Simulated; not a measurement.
# Dielectric response of BaF2 (110) films, part 2 of 4

How well do thin fluorite BaF2 (110) films screen a perpendicular field?

Plane-wave DFT, PBE, built-in PAW (set soft_1); PAW set soft_1 (the session's first sound run).

So far. Step 2 (Relaxation, 12 atoms, units 4): The gap is 5.61 eV, with the valence edge 6.46 eV and the conduction edge 0.85 eV under the upper vacuum level. Step 3 (Atoms held, 12 atoms, units 4, field 0.05 V/Å): The dipole is 0.0398 e·Å, and the gap on the mesh 5.450 eV.

### Step 4. Single point, 12 atoms, units 4, field -0.05 V/Å

input.yaml reads:

```yaml
crystal:
  lattice:
    - [4.38406204, 0.0, 0.0]
    - [0.0, 6.2, 0.0]
    - [0.0, 0.0, 24.576093065]
  atoms:
    - { symbol: Ba, position: [0.5, 0.5, 0.3713676118] }
    - { symbol: F, position: [0.0, 0.7339969188, 0.3668169458] }
    - { symbol: F, position: [0.0, 0.2660030812, 0.3668169458] }
    - { symbol: Ba, position: [0.0, 0.0, 0.4505463401] }
    - { symbol: F, position: [0.5, 0.2525757445, 0.4556773022] }
    - { symbol: F, position: [0.5, 0.7474242555, 0.4556773022] }
    - { symbol: Ba, position: [0.5, 0.5, 0.5494536595] }
    - { symbol: F, position: [0.0, 0.7525757451, 0.5443226994] }
    - { symbol: F, position: [0.0, 0.2474242549, 0.5443226994] }
    - { symbol: Ba, position: [0.0, 0.0, 0.6286323876] }
    - { symbol: F, position: [0.5, 0.2339969217, 0.6331830531] }
    - { symbol: F, position: [0.5, 0.7660030783, 0.6331830531] }
kpoints:
  mp_grid: { grid: [6, 4, 1] }
hamiltonian:
  xc: pbe
  pseudopotentials: { kind: paw, paw: { folder: soft_1 } }
scf:
  occupations: { method: fixed }
  convergence: { dr2_threshold: 1.0e-10 }
efield:
  axis: 3
  dipole_correction: true
  ramp_position: 0.97
  ramp_width: 0.06
  amplitude: -0.05
output:
  write_potential: true
  write_density: true
  volumetric_format: npy
```

Command:

```console
> dft run input.yaml --threads 4 --pin off --max-ram 8192MiB --backend cpu --events-out ev --progress --plain --runs-dir out
```

Numbers of over 12 decimals in the logs are rounded to 6 here.

Output:

```text
[...]
Crystal: 12 atoms, lattice volume = 668.007 Å³
Basis set: ecut = 420 eV, 13069 PW (Γ)
Bands: 60, of which v1, the nominal top of the filled ones, is band 48 counted from 1 (47 counted from 0)
Symmetry: 4 space group operations
k-points: 12 of 24
[...]
k-point 0: bands = [... 44 lower, -3.1574, -3.0432, -2.9989, -2.8658, 2.5851, 2.9069, 3.5834, 4.0589, ... 8 higher]
  k-point 1: bands = [... 44 lower, -3.1392, -3.1040, -3.0067, -2.9775, 2.8343, 3.1490, 3.8529, 4.1792, ... 8 higher]
  k-point 2: bands = [... 44 lower, -3.1844, -3.1073, -3.0742, -2.9750, 3.2895, 3.5851, 3.7849, 4.0893, ... 8 higher]
  k-point 11: bands = [... 44 lower, -3.2148, -3.1935, -3.1450, -3.1211, 4.3314, 4.3450, 4.5178, 4.7366, ... 8 higher]
[key lines of the parts left out:]
SCF converged after 12 iterations
Free energy (F): -30288.922870 eV
Fermi energy:    -2.864981 eV
Dipole field:    D = -0.010769 V/Å  (p = -0.039756 e·Å, saw-weighted, corrected)
```

It took 21 s on 4 threads of Arm Neoverse V1, shared host; peak memory 1.3 GiB.

The dipole is -0.0398 e·Å, and the gap on the mesh 5.450 eV.

### Step 5. Response with the atoms held, 12 atoms, units 4

This step: plane-wave DFT, PBE, built-in PAW (set soft_1); response to a field along the normal, atoms held; PAW set soft_1.

The two fields give this film's response with the atoms held: the electronic part.

This step gave:

- equivalent conductor thickness p/(ε₀AE): 5.293 Å
- distance between the outer atoms: 6.546 Å
- thickness: 8.768 Å

Local field over the applied field, running mean. From the potentials at -0.05 and 0.05 V/Å; running mean over 2.192 Å, taken twice. Table of local field over applied field by z:

z (Å), local field over applied field and a bar from the least value:
```
      4.5      0.999 ##############################
      5.0      0.998 ##############################
      5.5      0.993 ##############################
      6.0      0.979 #############################
      6.5      0.943 ###########################
      7.0      0.877 ########################
      7.5      0.781 ###################
      8.0      0.665 #############
      8.5      0.555 ########
      9.0      0.469 ####
      9.5      0.417 #
     10.0      0.398 
     10.5      0.400 
     11.0      0.412 #
     11.5      0.426 #
     12.0      0.437 ##
     12.5      0.437 ##
     13.0      0.428 ##
     13.5      0.414 #
     14.0      0.401 
     14.5      0.397 
     15.0      0.412 #
     15.5      0.459 ###
     16.0      0.540 #######
     16.5      0.648 ############
     17.0      0.764 ##################
     17.5      0.864 #######################
     18.0      0.935 ###########################
     18.5      0.975 #############################
     19.0      0.992 ##############################
     19.5      0.997 ##############################
     20.0      0.999 ##############################
```

Electrons, planar mean, per unit field. Induced electron density against z:

z (Å), induced electron density (e/Å³ per V/Å) and a bar from the least value:
```
      4.5    0.00000 ################
      5.0    0.00000 ################
      5.5    0.00001 ################
      6.0    0.00005 ################
      6.5    0.00016 ################
      7.0    0.00047 ##################
      7.5    0.00132 ######################
      8.0    0.00290 ##############################
      8.5    0.00247 ############################
      9.0    0.00051 ##################
      9.5   -0.00148 ########
     10.0   -0.00070 ############
     10.5    0.00176 ########################
     11.0   -0.00014 ###############
     11.5   -0.00105 ##########
     12.0   -0.00196 ######
     12.5    0.00152 #######################
     13.0    0.00156 #######################
     13.5    0.00039 #################
     14.0   -0.00172 #######
     14.5    0.00020 ################
     15.0    0.00176 ########################
     15.5   -0.00053 #############
     16.0   -0.00195 ######
     16.5   -0.00310 
     17.0   -0.00153 ########
     17.5   -0.00055 #############
     18.0   -0.00018 ###############
     18.5   -0.00006 ###############
     19.0   -0.00002 ###############
     19.5   -0.00001 ###############
     20.0    0.00000 ################
```

By hand: between -0.05 and 0.05 V/Å the dipole changes by 0.07951 e·Å, a slope of 0.7951 e·Å²/V. A perfect conductor of thickness t has p = ε₀AEt, so t = 180.95 × 0.7951 / 27.181 = 5.29 Å (e/ε₀ = 180.95 V·Å, A in Å²).

The induced dipole is that of a conductor 5.29 Å thick.

### Step 6. Field on, atoms free, 12 atoms, field 0.05 V/Å

This step: plane-wave DFT, PBE, built-in PAW (set soft_1); PAW set soft_1.

Now the atoms may follow the field. A weak field makes forces of meV/Å to tens of meV/Å, so the force tolerance is set well below the usual one.

input.yaml, as its differences from that of step 4:

```diff
@@ -31,3 +31,6 @@
   ramp_width: 0.06
-  amplitude: -0.05
+  amplitude: 0.05
+relax:
+  f_tol: 0.0006
+  max_steps: 70
 output:
```

Output:

```text
[...]
Crystal: 12 atoms, lattice volume = 668.007 Å³
Basis set: ecut = 420 eV, 13069 PW (Γ), exchange–correlation on 60×90×360 points (8 copies of the dense FFT grid, shifted against one another)
Bands: 60, of which v1, the nominal top of the filled ones, is band 48 counted from 1 (47 counted from 0)
Symmetry: 4 space group operations
k-points: 12 of 24
[...]
SCF iter   1: F=—  HF=-30297.778485 eV  |F-HF|=—  |Δ(HF+E_count)|=         —  Δρ=6.17e-2  dr2=2.81e1  ethr=3.10e-3  p=0.072 e·Å  D=1.96e-2 V/Å  ΔV_dip=-0.48 eV  dr2_dipole=6.34e-4  V_vac-E_F(+/−)=13.87/13.23 eV  ⟨swp⟩=5.9  Hψ=2655  notcnv=0  defer=115
[...]
SCF iter  12: F=-30288.922826 eV  HF=-30288.922826 eV  |F-HF|=4.73e-11  |Δ(HF+E_count)|=   1.01e-9  Δρ=1.64e-7  dr2=6.84e-11  ethr=1.00e-12  p=0.040 e·Å  D=1.08e-2 V/Å  ΔV_dip=-0.26 eV  dr2_dipole=1.96e-14  V_vac-E_F(+/−)=6.81/5.95 eV  ⟨swp⟩=5.0  Hψ=4118  notcnv=0
SCF 1 converged in 12 iterations: F = -30288.922826 eV  dr2 = 6.84e-11
[...]
relax step   1: F+E_penalty+E_count = -30288.92282641 eV  Δ(F+E_penalty+E_count) = +0.000e0 eV  max|allowed force component| = 5.501e-2 eV/Å  Δτ_max = 0.0000 Å  (12 SCF iters, accepted)
[...]
SCF iter   9: F=-30288.917281 eV  HF=-30288.917281 eV  |F-HF|=7.28e-12  |Δ(HF+E_count)|=  3.53e-10  Δρ=1.38e-7  dr2=5.42e-11  ethr=1.00e-12  p=0.138 e·Å  D=3.73e-2 V/Å  ΔV_dip=-0.92 eV  dr2_dipole=2.58e-13  V_vac-E_F(+/−)=6.38/6.17 eV  ⟨swp⟩=6.0  Hψ=3496  notcnv=0
SCF 2 converged in 9 iterations: F = -30288.917281 eV  dr2 = 5.42e-11
[...]
relax step   2: F+E_penalty+E_count = -30288.91728099 eV  Δ(F+E_penalty+E_count) = +5.545e-3 eV  max|allowed force component| = 1.800e-1 eV/Å  Δτ_max = 0.0186 Å  (9 SCF iters, rejected (line search))
SCF iter   1: F=—  HF=-30288.927047 eV  |F-HF|=—  |Δ(HF+E_count)|=         —  Δρ=4.25e-4  dr2=6.39e-3  ethr=6.71e-5  p=0.138 e·Å  D=3.73e-2 V/Å  ΔV_dip=-0.92 eV  dr2_dipole=3.41e-3  V_vac-E_F(+/−)=6.40/6.20 eV  ⟨swp⟩=4.7  Hψ=1316  notcnv=0  defer=120
[...]
SCF iter   9: F=-30288.923407 eV  HF=-30288.923407 eV  |F-HF|=7.64e-11  |Δ(HF+E_count)|=  3.02e-10  Δρ=7.97e-8  dr2=2.48e-11  ethr=1.00e-12  p=0.063 e·Å  D=1.71e-2 V/Å  ΔV_dip=-0.42 eV  dr2_dipole=2.04e-17  V_vac-E_F(+/−)=6.79/6.09 eV  ⟨swp⟩=6.0  Hψ=3476  notcnv=0
SCF 3 converged in 9 iterations: F = -30288.923407 eV  dr2 = 2.48e-11
relax step   3: F+E_penalty+E_count = -30288.92340721 eV  Δ(F+E_penalty+E_count) = -5.808e-4 eV  max|allowed force component| = 4.025e-4 eV/Å  Δτ_max = 0.0045 Å  (9 SCF iters, accepted)
NSCF: frozen V_eff on 12 k-points
the band table was solved once a step of the walk had ended and its energy, with any forces and stress, was formed, with the checks that follow a solve (4327 applications of the Hamiltonian). They found nothing against the state; the energy, forces and stress were not computed again (output.eigenvalues in the input reference)
[...]
SCF converged after 9 iterations
[...]
Free energy (F): -30288.923407 eV
[...]
Internal energy: -30288.923407 eV  (E = F + TS)
E sigma→0 (E₀):  -30288.923407 eV
Fermi energy:    -2.920764 eV
Dipole field:    D = 0.017065 V/Å  (p = 0.062999 e·Å, saw-weighted, corrected)
Work function:   not extracted (applied field tilts the vacuum); planar V_es + V_field profile in the machine report
[...]
--- Forces (eV/Å), atoms counted from 1 ---
  atom   1  Ba     0.00000000    -0.00000000    -0.00037069
  atom   2  F      0.00000000     0.00001876    -0.00028967
  atom   3  F      0.00000000    -0.00001876    -0.00028967
  atom   4  Ba     0.00000000     0.00000000     0.00015657
  atom   5  F      0.00000000    -0.00033870     0.00008113
  atom   6  F      0.00000000     0.00033870     0.00008113
  atom   7  Ba     0.00000000    -0.00000000    -0.00014660
  atom   8  F      0.00000000     0.00014536    -0.00000446
  atom   9  F      0.00000000    -0.00014536    -0.00000446
  atom  10  Ba     0.00000000    -0.00000000    -0.00002176
  atom  11  F      0.00000000    -0.00023927     0.00040210
  atom  12  F      0.00000000     0.00023927     0.00040210
  max |Σ_I F_I| component: 4.29e-6 eV/Å
--- Band table (eV; the first three rows and the last of 12) ---
  k-point 0: bands = [... 44 lower, -3.1227, -3.0965, -2.9439, -2.9211, 2.6442, 2.8481, 3.6242, 4.0741, ... 8 higher]
  k-point 1: bands = [... 44 lower, -3.0859, -3.0599, -3.0523, -3.0306, 2.9002, 3.0826, 3.8959, 4.2172, ... 8 higher]
  k-point 2: bands = [... 44 lower, -3.1410, -3.1191, -3.0541, -3.0280, 3.3605, 3.5135, 3.8558, 4.0172, ... 8 higher]
  k-point 11: bands = [... 44 lower, -3.2103, -3.1971, -3.1902, -3.1781, 4.3444, 4.3535, 4.5833, 4.6962, ... 8 higher]
--- Relaxed structure (3 steps of the walk, 2 accepted, 0 SCFs on fresh bases) ---
  F+E_penalty+E_count = -30288.92340721 eV   max|allowed force component| = 4.025e-4 eV/Å
  atoms:
    - { symbol: Ba, position: [0.5, 0.500000, 0.371551] }
    - { symbol: F, position: [0, 0.734078, 0.366691] }
    - { symbol: F, position: [0, 0.265922, 0.366691] }
    - { symbol: Ba, position: [0, 0, 0.450682] }
    - { symbol: F, position: [0.5, 0.252453, 0.455650] }
    - { symbol: F, position: [0.5, 0.747547, 0.455650] }
    - { symbol: Ba, position: [0.5, 0.500000, 0.549574] }
    - { symbol: F, position: [0, 0.752663, 0.544308] }
    - { symbol: F, position: [0, 0.247337, 0.544308] }
    - { symbol: Ba, position: [0, 0, 0.628807] }
    - { symbol: F, position: [0.5, 0.233924, 0.633044] }
    - { symbol: F, position: [0.5, 0.766076, 0.633044] }
```

Wall time 41 s (4 threads); peak memory 1.2 GiB; 2.7 min of CPU time.

No atom moved by 0.005 Å in the relaxation.

Numbers from this step:

```yaml
gap_on_the_k_mesh: 5.565 eV
dipole_along_the_normal: 0.06300 e·Å
```

The relaxation took 3 steps and lowered the energy by 5.8e-4 eV; the largest force on the free atoms ends at 4.0e-4 eV/Å.

The dipole is 0.0630 e·Å, and the gap on the mesh 5.565 eV.

### Step 7. Relaxing in the field, 12 atoms, field -0.05 V/Å

The opposite sign, again from the field-free geometry; the difference of the two cancels what relaxes without a field.

input.yaml, as its differences from that of step 6:

```diff
@@ -31,3 +31,3 @@
   ramp_width: 0.06
-  amplitude: 0.05
+  amplitude: -0.05
 relax:
```

Output:

```text
[...]
Crystal: 12 atoms, lattice volume = 668.007 Å³
Basis set: ecut = 420 eV, 13069 PW (Γ), exchange–correlation on 60×90×360 points (8 copies of the dense FFT grid, shifted against one another)
Bands: 60, of which v1, the nominal top of the filled ones, is band 48 counted from 1 (47 counted from 0)
Symmetry: 4 space group operations
k-points: 12 of 24
[...]
- { symbol: Ba, position: [0.0, 0, 0.450426] }
    - { symbol: F, position: [0.5, 0.252663, 0.455692] }
    - { symbol: F, position: [0.5, 0.747337, 0.455692] }
    - { symbol: Ba, position: [0.5, 0.500000, 0.549318] }
    - { symbol: F, position: [0.0, 0.752453, 0.544350] }
    - { symbol: F, position: [0.0, 0.247547, 0.544350] }
    - { symbol: Ba, position: [0.0, 0, 0.628449] }
    - { symbol: F, position: [0.5, 0.234078, 0.633309] }
    - { symbol: F, position: [0.5, 0.765922, 0.633309] }
[key lines of the parts left out:]
SCF converged after 9 iterations
Free energy (F): -30288.923407 eV
Fermi energy:    -2.920764 eV
Dipole field:    D = -0.017065 V/Å  (p = -0.062999 e·Å, saw-weighted, corrected)
```

It took 42 s on 4 threads; peak memory 1.2 GiB.

Hardly anything moved in the relaxation; the energy changed by under 0.2 meV an atom.

The relaxation took 3 steps and lowered the energy by 5.8e-4 eV; the largest force on the free atoms ends at 4.0e-4 eV/Å.

The dipole is -0.0630 e·Å, and the gap on the mesh 5.565 eV.

### Step 8. Response with the atoms relaxed, 12 atoms, units 4

This step: plane-wave DFT, PBE, built-in PAW (set soft_1); response to a field along the normal, atoms relaxed; PAW set soft_1.

The two relaxed runs give the static response.

Numbers from this step:

```
equivalent conductor thickness p/(ε₀AE) : 8.388 Å
```

Local field over the applied field, running mean. From the potentials at -0.05 and 0.05 V/Å; running mean over 2.192 Å, taken twice. The local field over applied field by z:

z (Å), local field over applied field and a bar from the least value:
```
      4.5      0.999 ##############################
      5.0      0.998 ##############################
      5.5      0.995 ##############################
      6.0      0.992 ##############################
      6.5      0.947 #############################
      7.0      0.852 ##########################
      7.5      0.699 ######################
      8.0      0.459 ###############
      8.5      0.241 #########
      9.0      0.081 ####
      9.5     -0.061 
     10.0     -0.057 #
     10.5      0.004 ##
     11.0      0.073 ####
     11.5      0.186 #######
     12.0      0.263 #########
     12.5      0.264 #########
     13.0      0.204 ########
     13.5      0.088 #####
     14.0      0.013 ##
     14.5     -0.046 #
     15.0     -0.075 
     15.5      0.057 ####
     16.0      0.216 ########
     16.5      0.422 ##############
     17.0      0.665 #####################
     17.5      0.834 #########################
     18.0      0.935 ############################
     18.5      0.990 ##############################
     19.0      0.995 ##############################
     19.5      0.998 ##############################
     20.0      0.999 ##############################
```

The induced dipole is that of a conductor 8.39 Å thick.

### Step 9. Relaxing the slab, 18 atoms, units 6

This step: plane-wave DFT, PBE, built-in PAW (set soft_1); PAW set soft_1.

System of this step: BaF2 (110), 6 units. The cell holds 18 atoms: 6 Ba and 12 F. Its edges and angles: a = 4.384 Å, b = 6.200 Å, c = 28.960 Å, α = 90.0°, β = 90.0°, γ = 90.0°. It derives from BaF2 (fluorite BaF2). Vacuum lies along c.

The next thickness, treated alike, so that differences show the interior and the faces cancel.

input.yaml reads:

```yaml
crystal:
  lattice:
    - [4.38406204, 0.0, 0.0]
    - [0.0, 6.2, 0.0]
    - [0.0, 0.0, 28.9601551084]
  atoms:
    - { symbol: Ba, position: [0.5, 0.5, 0.3107718162] }
    - { symbol: F, position: [0.0, 0.75, 0.3107718162] }
    - { symbol: F, position: [0.0, 0.25, 0.3107718162] }
    - { symbol: Ba, position: [0.0, 0.0, 0.3864630897] }
    - { symbol: F, position: [0.5, 0.25, 0.3864630897] }
    - { symbol: F, position: [0.5, 0.75, 0.3864630897] }
    - { symbol: Ba, position: [0.5, 0.5, 0.4621543632] }
    - { symbol: F, position: [0.0, 0.75, 0.4621543632] }
    - { symbol: F, position: [0.0, 0.25, 0.4621543632] }
    - { symbol: Ba, position: [0.0, 0.0, 0.5378456368] }
    - { symbol: F, position: [0.5, 0.25, 0.5378456368] }
    - { symbol: F, position: [0.5, 0.75, 0.5378456368] }
    - { symbol: Ba, position: [0.5, 0.5, 0.6135369103] }
    - { symbol: F, position: [0.0, 0.75, 0.6135369103] }
    - { symbol: F, position: [0.0, 0.25, 0.6135369103] }
    - { symbol: Ba, position: [0.0, 0.0, 0.6892281838] }
    - { symbol: F, position: [0.5, 0.25, 0.6892281838] }
    - { symbol: F, position: [0.5, 0.75, 0.6892281838] }
kpoints:
  mp_grid: { grid: [6, 4, 1] }
hamiltonian:
  xc: pbe
  pseudopotentials: { kind: paw, paw: { folder: soft_1 } }
scf:
  occupations: { method: fixed }
  convergence: { dr2_threshold: 1.0e-09 }
efield:
  axis: 3
  dipole_correction: true
  ramp_position: 0.97
  ramp_width: 0.06
relax:
  f_tol: 0.003
  max_steps: 100
output:
  eigenvalues: true
  write_potential: true
  write_density: true
  volumetric_format: npy
  elf: true
```

Output:

```text
[...]
Crystal: 18 atoms, lattice volume = 787.171 Å³
Basis set: ecut = 420 eV, 15419 PW (Γ), exchange–correlation on 60×90×400 points (8 copies of the dense FFT grid, shifted against one another)
Bands: 90, of which v1, the nominal top of the filled ones, is band 72 counted from 1 (71 counted from 0)
Symmetry: 4 space group operations
k-points: 12 of 24
[...]
- { symbol: F, position: [0.500000, 0.748695, 0.538884] }
    - { symbol: Ba, position: [0.500000, 0.5, 0.617880] }
    - { symbol: F, position: [-6.513869395760145e-19, 0.752845, 0.614704] }
    - { symbol: F, position: [-2.0472124034898443e-19, 0.247155, 0.614704] }
    - { symbol: Ba, position: [1.0321331109986473e-18, 0, 0.686413] }
    - { symbol: F, position: [0.500000, 0.234048, 0.689554] }
    - { symbol: F, position: [0.500000, 0.765952, 0.689554] }
[key lines of the parts left out:]
SCF converged after 8 iterations
Free energy (F): -45434.050260 eV
Fermi energy:    -1.903573 eV
Dipole field:    D = 0.000000 V/Å  (p = 0.000000 e·Å, saw-weighted, corrected)
Work function:   Φ+ = 6.3917 eV   Φ− = 6.3917 eV
```

It took 3.3 min on 4 threads; peak memory 1.9 GiB.

The steps of the relaxation:

| step | energy less that of the first step (eV) | largest force component (eV/Å) |
| --- | --- | --- |
| 1 | 0.0000 | 0.6408 |
| 2 | 0.0031 | 0.9710 |
| 3 | -0.2208 | 0.2161 |
| 4 | -0.2198 | 0.2234 |
| 5 | -0.2297 | 0.0230 |
| 6 | -0.2301 | 0.0029 |

Relaxation steps 2, 4 were tried and not accepted.

The run keeps the 4 symmetry operations that it works with, so distortions that break them were not tested.

The atoms that moved most (Å):

| atom | dx | dy | dz | length |
| --- | --- | --- | --- | --- |
| Ba4 | 0.000 | 0.000 | -0.126 | 0.126 |
| Ba13 | 0.000 | 0.000 | 0.126 | 0.126 |
| F3 | 0.000 | 0.099 | -0.009 | 0.099 |
| F2 | 0.000 | -0.099 | -0.009 | 0.099 |
| F18 | 0.000 | 0.099 | 0.009 | 0.099 |
| F17 | 0.000 | -0.099 | 0.009 | 0.099 |
| Ba1 | 0.000 | 0.000 | 0.082 | 0.082 |
| Ba16 | 0.000 | 0.000 | -0.082 | 0.082 |

The relaxation took 6 steps and lowered the energy by 0.23 eV; the largest force on the free atoms ends at 0.0029 eV/Å.

The gap is 5.59 eV, with the valence edge 6.39 eV and the conduction edge 0.80 eV under the upper vacuum level.

[end of part 2 of 4]

[Logs are printed without paths, hosts, clocks, repeated set-up lines and the standing remarks that a program may print on its own settings, such as how far it seeks lower states.]

[Hosts, paths, dates, database ids (printed as entryN), source tags and the programs' standing remarks are cut or masked in the printed files.]

[Maps of the electrostatic potential energy from the program leave out the sawtooth potential of an applied field or a dipole correction, so their vacuum need not be flat; planar profiles and work functions include it.]
